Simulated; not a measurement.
# Converging the field response of a LiBr (001) film, part 2 of 3

Aim: a convergence study of the equivalent conductor thickness of a LiBr (001) film, with the cost of each setting.

Plane-wave DFT, PBE, built-in PAW (the session's first sound run).

So far, equivalent conductor thickness p/(ε₀AE) (Å): step 2 (single point, setting first choice) 10.1; step 6 (single point, box 29 Å (run 2)) 10.7; step 7 (run, box 29 Å (run 3)) 10.2; step 8 (run, box 29 Å (run 4)) 10.1; step 9 (single point, box 29 Å (run 3)) 10.1.

### 10. Single point, box 21 Å

The cell differs from the one that the last finished run ended in (c 29.000 → 21.000 Å).

The input, input.yaml:

```yaml
crystal:
  lattice:
    - [3.8890873, 0.0, 0.0]
    - [0.0, 3.8890873, 0.0]
    - [0.0, 0.0, 21.0]
  atoms:
    - { symbol: Li, position: [0.5, 0.5, 0.2380952381] }
    - { symbol: Br, position: [0.0, 0.0, 0.2380952381] }
    - { symbol: Li, position: [0.0, 0.0, 0.369047619] }
    - { symbol: Br, position: [0.5, 0.5, 0.369047619] }
    - { symbol: Li, position: [0.5, 0.5, 0.5] }
    - { symbol: Br, position: [0.0, 0.0, 0.5] }
    - { symbol: Li, position: [0.0, 0.0, 0.630952381] }
    - { symbol: Br, position: [0.5, 0.5, 0.630952381] }
    - { symbol: Li, position: [0.5, 0.5, 0.7619047619] }
    - { symbol: Br, position: [0.0, 0.0, 0.7619047619] }
kpoints:
  mp_grid: { grid: [8, 8, 1] }
hamiltonian:
  xc: pbe
scf:
  occupations: { method: fixed }
  convergence: { dr2_threshold: 1.0e-10 }
efield:
  axis: 3
  dipole_correction: true
  ramp_position: 0.97
  ramp_width: 0.06
  amplitude: 0.1
output:
  write_potential: true
  write_density: true
  volumetric_format: npy
```

The run is started by

```
> dft run input.yaml --threads 4 --pin off --max-ram 6144MiB --backend cpu --events-out ev --progress --plain --runs-dir out
```

Numbers of over 12 decimals in the logs are rounded to 6 here.

What it wrote:

```text
[...]
Crystal: 10 atoms, lattice volume = 317.625 Å³
Basis set: ecut = 420 eV, 6271 PW (Γ)
Bands: 35, of which v1, the nominal top of the filled ones, is band 25 counted from 1 (24 counted from 0)
Symmetry: 8 space group operations
k-points: 15 of 64
[...]
k-point 0: bands = [... 21 lower, -1.0098, -0.8831, -0.7442, -0.7442, 3.7176, 4.2144, 4.9083, 5.6065, ... 6 higher]
  k-point 1: bands = [... 21 lower, -0.9811, -0.9254, -0.7973, -0.7304, 3.9539, 4.4380, 5.0790, 5.7482, ... 6 higher]
  k-point 2: bands = [... 21 lower, -0.9940, -0.9197, -0.8935, -0.7119, 4.3990, 4.8733, 5.3712, 5.7570, ... 6 higher]
  k-point 14: bands = [... 21 lower, -1.8240, -1.7548, -1.6524, -1.3308, 5.3129, 5.6466, 5.8588, 6.3280, ... 6 higher]
[key lines of the parts left out:]
SCF converged after 11 iterations
Free energy (F): -14954.550949 eV
Fermi energy:    -0.711946 eV
Dipole field:    D = 0.048116 V/Å  (p = 0.084457 e·Å, saw-weighted, corrected)
```

Run time: 4.8 s. Hardware: 4 threads of Arm Neoverse V2, shared host; peak memory 0.61 GiB; 19 s of CPU time.

The dipole corresponds to a conductor 10.104 Å thick, -0.06 % from the first choice, at 0.70 times its CPU time.

### 11. Run, box 25 Å

The cell differs from the one that the last finished run ended in (c 21.000 → 25.000 Å).

input.yaml, the sections that differ from step 10:

```yaml
crystal:
  lattice:
    - [3.8890873, 0.0, 0.0]
    - [0.0, 3.8890873, 0.0]
    - [0.0, 0.0, 25.0]
  atoms:
    - { symbol: Li, position: [0.5, 0.5, 0.28] }
    - { symbol: Br, position: [0.0, 0.0, 0.28] }
    - { symbol: Li, position: [0.0, 0.0, 0.39] }
    - { symbol: Br, position: [0.5, 0.5, 0.39] }
    - { symbol: Li, position: [0.5, 0.5, 0.5] }
    - { symbol: Br, position: [0.0, 0.0, 0.5] }
    - { symbol: Li, position: [0.0, 0.0, 0.61] }
    - { symbol: Br, position: [0.5, 0.5, 0.61] }
    - { symbol: Li, position: [0.5, 0.5, 0.72] }
    - { symbol: Br, position: [0.0, 0.0, 0.72] }
# kpoints, hamiltonian, scf, efield, output: as in step 10
```

What it wrote:

```text
[...]
Crystal: 10 atoms, lattice volume = 378.125 Å³
Basis set: ecut = 420 eV, 7459 PW (Γ)
Bands: 35, of which v1, the nominal top of the filled ones, is band 25 counted from 1 (24 counted from 0)
Symmetry: 8 space group operations
k-points: 15 of 64
[...]
k-point 0: bands = [... 21 lower, -1.8626, -1.7360, -1.5969, -1.5969, 2.8702, 3.3248, 4.0600, 4.5912, ... 6 higher]
  k-point 1: bands = [... 21 lower, -1.8339, -1.7781, -1.6501, -1.5831, 3.0984, 3.5658, 4.2266, 4.6869, ... 6 higher]
  k-point 2: bands = [... 21 lower, -1.8467, -1.7724, -1.7463, -1.5647, 3.5380, 4.0251, 4.5170, 4.8304, ... 6 higher]
  k-point 14: bands = [... 21 lower, -2.6766, -2.6076, -2.5053, -2.1839, 4.4602, 4.7926, 5.0059, 5.4772, ... 6 higher]
[key lines of the parts left out:]
SCF converged after 11 iterations
Free energy (F): -14954.550750 eV
Fermi energy:    -1.564709 eV
Dipole field:    D = 0.040444 V/Å  (p = 0.084513 e·Å, saw-weighted, corrected)
```

The job ended after 5.9 s (4 threads; peak memory 0.69 GiB).

The dipole corresponds to a conductor 10.111 Å thick, +0.00 % from the first choice, at 0.87 times its CPU time.

### 12. Single point, box 37 Å

The cell differs from the one that the last finished run ended in (c 25.000 → 37.000 Å).

input.yaml, the sections that differ from step 11:

```yaml
crystal:
  lattice:
    - [3.8890873, 0.0, 0.0]
    - [0.0, 3.8890873, 0.0]
    - [0.0, 0.0, 37.0]
  atoms:
    - { symbol: Li, position: [0.5, 0.5, 0.3513513514] }
    - { symbol: Br, position: [0.0, 0.0, 0.3513513514] }
    - { symbol: Li, position: [0.0, 0.0, 0.4256756757] }
    - { symbol: Br, position: [0.5, 0.5, 0.4256756757] }
    - { symbol: Li, position: [0.5, 0.5, 0.5] }
    - { symbol: Br, position: [0.0, 0.0, 0.5] }
    - { symbol: Li, position: [0.0, 0.0, 0.5743243243] }
    - { symbol: Br, position: [0.5, 0.5, 0.5743243243] }
    - { symbol: Li, position: [0.5, 0.5, 0.6486486486] }
    - { symbol: Br, position: [0.0, 0.0, 0.6486486486] }
# kpoints, hamiltonian, scf, efield, output: as in step 11
```

What it wrote:

```text
[...]
Crystal: 10 atoms, lattice volume = 559.625 Å³
Basis set: ecut = 420 eV, 11043 PW (Γ)
Bands: 35, of which v1, the nominal top of the filled ones, is band 25 counted from 1 (24 counted from 0)
Symmetry: 8 space group operations
k-points: 15 of 64
[...]
k-point 0: bands = [... 21 lower, -3.3145, -3.1878, -3.0488, -3.0488, 1.4156, 1.8679, 2.4559, 2.7848, ... 6 higher]
  k-point 1: bands = [... 21 lower, -3.2858, -3.2299, -3.1020, -3.0350, 1.6417, 2.1125, 2.6284, 2.8996, ... 6 higher]
  k-point 2: bands = [... 21 lower, -3.2986, -3.2244, -3.1982, -3.0166, 2.0810, 2.5762, 3.0606, 3.1182, ... 6 higher]
  k-point 14: bands = [... 21 lower, -4.1287, -4.0592, -3.9575, -3.6361, 3.0085, 3.3408, 3.5539, 4.0256, ... 6 higher]
[key lines of the parts left out:]
SCF converged after 11 iterations
Free energy (F): -14954.550660 eV
Fermi energy:    -3.016593 eV
Dipole field:    D = 0.027327 V/Å  (p = 0.084515 e·Å, saw-weighted, corrected)
```

Wall time 9 s (4 threads); peak memory 0.87 GiB; 35 s of CPU time.

The dipole corresponds to a conductor 10.111 Å thick, +0.01 % from the first choice, at 1.3 times its CPU time.

### 13. Single point, box 29 Å (run 4)

input.yaml, the sections that differ from step 12:

```yaml
crystal:
  lattice:
    - [3.8890873, 0.0, 0.0]
    - [0.0, 3.8890873, 0.0]
    - [0.0, 0.0, 29.0]
  atoms:
    - { symbol: Li, position: [0.5, 0.5, 0.3103448276] }
    - { symbol: Br, position: [0.0, 0.0, 0.3103448276] }
    - { symbol: Li, position: [0.0, 0.0, 0.4051724138] }
    - { symbol: Br, position: [0.5, 0.5, 0.4051724138] }
    - { symbol: Li, position: [0.5, 0.5, 0.5] }
    - { symbol: Br, position: [0.0, 0.0, 0.5] }
    - { symbol: Li, position: [0.0, 0.0, 0.5948275862] }
    - { symbol: Br, position: [0.5, 0.5, 0.5948275862] }
    - { symbol: Li, position: [0.5, 0.5, 0.6896551724] }
    - { symbol: Br, position: [0.0, 0.0, 0.6896551724] }
efield:
  axis: 3
  dipole_correction: true
  ramp_position: 0.97
  ramp_width: 0.06
  amplitude: 0.005
# kpoints, hamiltonian, scf, output: as in step 12
```

What it wrote:

```text
[...]
Crystal: 10 atoms, lattice volume = 438.625 Å³
Basis set: ecut = 420 eV, 8681 PW (Γ)
Bands: 35, of which v1, the nominal top of the filled ones, is band 25 counted from 1 (24 counted from 0)
Symmetry: 8 space group operations
k-points: 15 of 64
[...]
k-point 0: bands = [... 21 lower, -2.4777, -2.3692, -2.2439, -2.2439, 2.4169, 2.5621, 3.5231, 4.0158, ... 6 higher]
  k-point 1: bands = [... 21 lower, -2.4489, -2.4089, -2.2887, -2.2321, 2.6944, 2.7523, 3.6674, 4.1359, ... 6 higher]
  k-point 2: bands = [... 21 lower, -2.4348, -2.4218, -2.3870, -2.2219, 3.1567, 3.1862, 3.9118, 4.2504, ... 6 higher]
  k-point 14: bands = [... 21 lower, -3.3006, -3.2935, -2.9697, -2.9536, 3.9369, 4.0936, 4.3970, 4.8547, ... 6 higher]
[key lines of the parts left out:]
SCF converged after 10 iterations
Free energy (F): -14954.546822 eV
Fermi energy:    -2.221884 eV
Dipole field:    D = 0.001743 V/Å  (p = 0.004225 e·Å, saw-weighted, corrected)
```

Wall time 6.7 s (4 threads); peak memory 0.76 GiB.

The dipole corresponds to a conductor 10.110 Å thick, -0.01 % from the first choice, at 0.98 times its CPU time.

### 14. Run, box 29 Å (run 5)

Edit input.yaml of step 13 so:

```diff
@@ -28,3 +28,3 @@
   ramp_width: 0.06
-  amplitude: 0.005
+  amplitude: 0.03
 output:
```

What it wrote:

```text
[...]
Crystal: 10 atoms, lattice volume = 438.625 Å³
Basis set: ecut = 420 eV, 8681 PW (Γ)
Bands: 35, of which v1, the nominal top of the filled ones, is band 25 counted from 1 (24 counted from 0)
Symmetry: 8 space group operations
k-points: 15 of 64
[...]
k-point 0: bands = [... 21 lower, -2.4781, -2.3678, -2.2412, -2.2412, 2.3919, 2.5849, 3.5133, 3.9573, ... 6 higher]
  k-point 1: bands = [... 21 lower, -2.4493, -2.4078, -2.2868, -2.2292, 2.6474, 2.7972, 3.6609, 4.0777, ... 6 higher]
  k-point 2: bands = [... 21 lower, -2.4435, -2.4106, -2.3877, -2.2180, 3.0963, 3.2450, 3.9107, 4.2439, ... 6 higher]
  k-point 14: bands = [... 21 lower, -3.2936, -3.2807, -3.0099, -2.9135, 3.9250, 4.1044, 4.3963, 4.8552, ... 6 higher]
[key lines of the parts left out:]
SCF converged after 10 iterations
Free energy (F): -14954.547191 eV
Fermi energy:    -2.218050 eV
Dipole field:    D = 0.010459 V/Å  (p = 0.025352 e·Å, saw-weighted, corrected)
```

Elapsed: 6.8 s, on 4 threads; peak memory 0.74 GiB; 26 s of CPU time.

The dipole corresponds to a conductor 10.110 Å thick, -0.00 % from the first choice, at 0.99 times its CPU time.

### 15. Run, box 29 Å (run 6)

Edit input.yaml of step 14 so:

```diff
@@ -28,3 +28,3 @@
   ramp_width: 0.06
-  amplitude: 0.03
+  amplitude: 0.3
 output:
```

What it wrote:

```text
[...]
Crystal: 10 atoms, lattice volume = 438.625 Å³
Basis set: ecut = 420 eV, 8681 PW (Γ)
Bands: 35, of which v1, the nominal top of the filled ones, is band 25 counted from 1 (24 counted from 0)
Symmetry: 8 space group operations
k-points: 15 of 64
[...]
k-point 0: bands = [... 21 lower, -2.4464, -2.2417, -2.0402, -2.0402, 1.7007, 2.4878, 3.0279, 3.5466, ... 6 higher]
  k-point 1: bands = [... 21 lower, -2.4125, -2.2827, -2.1323, -2.0192, 1.8868, 2.6843, 3.3054, 3.6753, ... 6 higher]
  k-point 2: bands = [... 21 lower, -2.4443, -2.3294, -2.1811, -1.9762, 2.3196, 3.1465, 3.7811, 3.8810, ... 6 higher]
  k-point 14: bands = [... 21 lower, -3.3046, -3.2982, -3.0690, -2.4839, 3.5249, 4.3262, 4.3777, 4.9126, ... 6 higher]
[key lines of the parts left out:]
SCF converged after 11 iterations
Free energy (F): -14954.584848 eV
Fermi energy:    -1.953611 eV
Dipole field:    D = 0.104636 V/Å  (p = 0.253638 e·Å, saw-weighted, corrected)
```

Elapsed: 7.1 s, on 4 threads; peak memory 0.74 GiB; 28 s of CPU time.

The dipole corresponds to a conductor 10.115 Å thick, +0.04 % from the first choice, at 1.0 times its CPU time.

### 16. Run, box 29 Å (run 7)

Edit input.yaml of step 15 so:

```diff
@@ -22,3 +22,3 @@
   occupations: { method: fixed }
-  convergence: { dr2_threshold: 1.0e-10 }
+  convergence: { dr2_threshold: 0.0001 }
 efield:
@@ -28,3 +28,3 @@
   ramp_width: 0.06
-  amplitude: 0.3
+  amplitude: 0.1
 output:
```

What it wrote:

```text
[...]
Crystal: 10 atoms, lattice volume = 438.625 Å³
Basis set: ecut = 420 eV, 8681 PW (Γ)
Bands: 35, of which v1, the nominal top of the filled ones, is band 25 counted from 1 (24 counted from 0)
Symmetry: 8 space group operations
k-points: 15 of 64
[...]
k-point 0: bands = [... 21 lower, -2.4802, -2.3535, -2.2146, -2.2146, 2.2500, 2.7025, 3.3932, 3.7867, ... 6 higher]
  k-point 1: bands = [... 21 lower, -2.4515, -2.3957, -2.2677, -2.2008, 2.4764, 2.9466, 3.5676, 3.8780, ... 6 higher]
  k-point 2: bands = [... 21 lower, -2.4643, -2.3901, -2.3639, -2.1824, 2.9156, 3.4095, 3.8983, 4.1061, ... 6 higher]
  k-point 14: bands = [... 21 lower, -3.2942, -3.2252, -3.1226, -2.8014, 3.8427, 4.1750, 4.3886, 4.8596, ... 6 higher]
[key lines of the parts left out:]
SCF converged after 7 iterations
Free energy (F): -14954.551036 eV
Fermi energy:    -2.182391 eV
Dipole field:    D = 0.034856 V/Å  (p = 0.084491 e·Å, saw-weighted, corrected)
```

It took 6.8 s on 4 threads; peak memory 0.75 GiB.

The dipole corresponds to a conductor 10.108 Å thick, -0.02 % from the first choice, at 1.0 times its CPU time.

### 17. Single point, box 29 Å (run 5)

Edit input.yaml of step 16 so:

```diff
@@ -22,3 +22,3 @@
   occupations: { method: fixed }
-  convergence: { dr2_threshold: 0.0001 }
+  convergence: { dr2_threshold: 1.0e-06 }
 efield:
```

What it wrote:

```text
[...]
Crystal: 10 atoms, lattice volume = 438.625 Å³
Basis set: ecut = 420 eV, 8681 PW (Γ)
Bands: 35, of which v1, the nominal top of the filled ones, is band 25 counted from 1 (24 counted from 0)
Symmetry: 8 space group operations
k-points: 15 of 64
[...]
k-point 0: bands = [... 21 lower, -2.4802, -2.3535, -2.2146, -2.2146, 2.2500, 2.7025, 3.3932, 3.7867, ... 6 higher]
  k-point 1: bands = [... 21 lower, -2.4515, -2.3957, -2.2677, -2.2008, 2.4764, 2.9466, 3.5676, 3.8780, ... 6 higher]
  k-point 2: bands = [... 21 lower, -2.4643, -2.3900, -2.3639, -2.1824, 2.9156, 3.4095, 3.8983, 4.1061, ... 6 higher]
  k-point 14: bands = [... 21 lower, -3.2941, -3.2252, -3.1226, -2.8014, 3.8427, 4.1750, 4.3886, 4.8596, ... 6 higher]
[key lines of the parts left out:]
SCF converged after 7 iterations
Free energy (F): -14954.551036 eV
Fermi energy:    -2.182378 eV
Dipole field:    D = 0.034856 V/Å  (p = 0.084491 e·Å, saw-weighted, corrected)
```

Elapsed: 6.3 s, on 4 threads; peak memory 0.74 GiB; 25 s of CPU time.

The dipole corresponds to a conductor 10.108 Å thick, -0.02 % from the first choice, at 0.93 times its CPU time.

### 18. Single point, box 29 Å (run 6)

Edit input.yaml of step 17 so:

```diff
@@ -22,3 +22,3 @@
   occupations: { method: fixed }
-  convergence: { dr2_threshold: 1.0e-06 }
+  convergence: { dr2_threshold: 1.0e-08 }
 efield:
```

What it wrote:

```text
[...]
Crystal: 10 atoms, lattice volume = 438.625 Å³
Basis set: ecut = 420 eV, 8681 PW (Γ)
Bands: 35, of which v1, the nominal top of the filled ones, is band 25 counted from 1 (24 counted from 0)
Symmetry: 8 space group operations
k-points: 15 of 64
[...]
k-point 0: bands = [... 21 lower, -2.4802, -2.3534, -2.2145, -2.2145, 2.2499, 2.7026, 3.3931, 3.7871, ... 6 higher]
  k-point 1: bands = [... 21 lower, -2.4515, -2.3956, -2.2676, -2.2007, 2.4763, 2.9467, 3.5676, 3.8784, ... 6 higher]
  k-point 2: bands = [... 21 lower, -2.4643, -2.3900, -2.3638, -2.1823, 2.9155, 3.4096, 3.8986, 4.1061, ... 6 higher]
  k-point 14: bands = [... 21 lower, -3.2940, -3.2250, -3.1228, -2.8014, 3.8427, 4.1751, 4.3888, 4.8598, ... 6 higher]
[key lines of the parts left out:]
SCF converged after 9 iterations
Free energy (F): -14954.551036 eV
Fermi energy:    -2.182293 eV
Dipole field:    D = 0.034863 V/Å  (p = 0.084509 e·Å, saw-weighted, corrected)
```

The job ended after 6.4 s (4 threads; peak memory 0.76 GiB; 25 s of CPU time).

The dipole corresponds to a conductor 10.110 Å thick, -0.00 % from the first choice, at 0.94 times its CPU time.

### 19. Single point, box 29 Å (run 7)

This step: plane-wave DFT, LDA, built-in PAW.

Edit input.yaml of step 18 so:

```diff
@@ -19,6 +19,6 @@
 hamiltonian:
-  xc: pbe
+  xc: lda
 scf:
   occupations: { method: fixed }
-  convergence: { dr2_threshold: 1.0e-08 }
+  convergence: { dr2_threshold: 1.0e-10 }
 efield:
```

What it wrote:

```text
[...]
Crystal: 10 atoms, lattice volume = 438.625 Å³
Basis set: ecut = 420 eV, 8681 PW (Γ)
Bands: 35, of which v1, the nominal top of the filled ones, is band 25 counted from 1 (24 counted from 0)
Symmetry: 8 space group operations
k-points: 15 of 64
[...]
k-point 0: bands = [... 21 lower, -2.7129, -2.5861, -2.4428, -2.4428, 1.9015, 2.3220, 3.1530, 3.5564, ... 6 higher]
  k-point 1: bands = [... 21 lower, -2.6829, -2.6275, -2.4961, -2.4280, 2.1613, 2.5742, 3.2540, 3.6783, ... 6 higher]
  k-point 2: bands = [... 21 lower, -2.6940, -2.6182, -2.5949, -2.4080, 2.6132, 3.0554, 3.4032, 3.7959, ... 6 higher]
  k-point 14: bands = [... 21 lower, -3.5417, -3.4755, -3.3593, -3.0445, 3.4686, 3.7965, 4.0003, 4.4759, ... 6 higher]
[key lines of the parts left out:]
SCF converged after 10 iterations
Free energy (F): -14492.685341 eV
Fermi energy:    -2.407979 eV
Dipole field:    D = 0.035130 V/Å  (p = 0.085155 e·Å, saw-weighted, corrected)
```

Wall time 6.7 s (4 threads); peak memory 0.7 GiB; 26 s of CPU time.

The dipole corresponds to a conductor 10.188 Å thick, +0.76 % from the first choice, at 0.98 times its CPU time.

[end of part 2 of 3]

[Logs are printed without paths, hosts, clocks, repeated set-up lines and the standing remarks that a program may print on its own settings, such as how far it seeks lower states.]

[Hosts, paths, dates, database ids (printed as entryN), source tags and the programs' standing remarks are cut or masked in the printed files.]

[Maps of the electrostatic potential energy from the program leave out the sawtooth potential of an applied field or a dipole correction, so their vacuum need not be flat; planar profiles and work functions include it.]
